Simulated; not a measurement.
Entries from a set of simulations; values are calculated unless marked as measured.

1T-PbCl2 bilayer (AA) in a perpendicular field. The cell holds 6 atoms: 4 Cl and 2 Pb. Cell: a = 4.341 Å, b = 4.341 Å, c = 26.754 Å, α = 90.0°, β = 90.0°, γ = 120.0°. Regions: layer 1: 1T-PbCl2, 3 atoms (2 Cl and 1 Pb); layer 2: 1T-PbCl2, 3 atoms (2 Cl and 1 Pb). Vacuum lies along c. The calculation used plane-wave DFT, PBE-D3(BJ), built-in PAW (and 1 further level or step), with cutoff 420 eV, 18×18×1 k-mesh, smearing width 0.02585 eV, 2 layers, stack 1T-PbCl2 bilayer (AA), PAW set soft 2 in one of its runs. The gap without field is 2.93 eV, the ionisation energy, upper face is 7.24 eV and the electron affinity, upper face is 4.31 eV. The equivalent conductor thickness, atoms held is 7.93 Å. It took 6 runs, 15 min in all on 2 threads of Arm Neoverse N1, shared host (the runs of this entry). The induced dipole equals that of a perfect conductor 7.93 Å thick, while the outer atoms lie 8.75 Å apart; an out-of-plane ε follows only once a thickness t is chosen, by 1 − 1/ε = 7.93 Å / t. The gap goes from 2.93 eV to 2.53 eV at 0.3 V/Å. In a field the lowest empty level of a wide-gap layer can be a state in the vacuum, whose place depends on the cell. The program's warnings: xc potential rough in thin density. Semilocal functionals give gaps that are too small, and excitons are not included. Spin-orbit coupling is left out, which matters for the bands of elements this heavy.

```xyz
6
Lattice="4.3411 0.0000 0.0000 -2.1705 3.7595 0.0000 0.0000 0.0000 26.7540" Properties=species:S:1:pos:R:3
Cl    2.1705    1.2532    9.0000
Pb    0.0000    0.0000   10.5097
Cl    0.0000    2.5063   12.0089
Cl    2.1705    1.2532   14.7451
Pb    0.0000    0.0000   16.2443
Cl    0.0000    2.5063   17.7540
```

[Logs are printed without paths, hosts, clocks, repeated set-up lines and the standing remarks that a program may print on its own settings, such as how far it seeks lower states.]

[Hosts, paths, dates, database ids (printed as entryN), source tags and the programs' standing remarks are cut or masked in the printed files.]

[Maps of the electrostatic potential energy from the program leave out the sawtooth potential of an applied field or a dipole correction, so their vacuum need not be flat; planar profiles and work functions include it.]
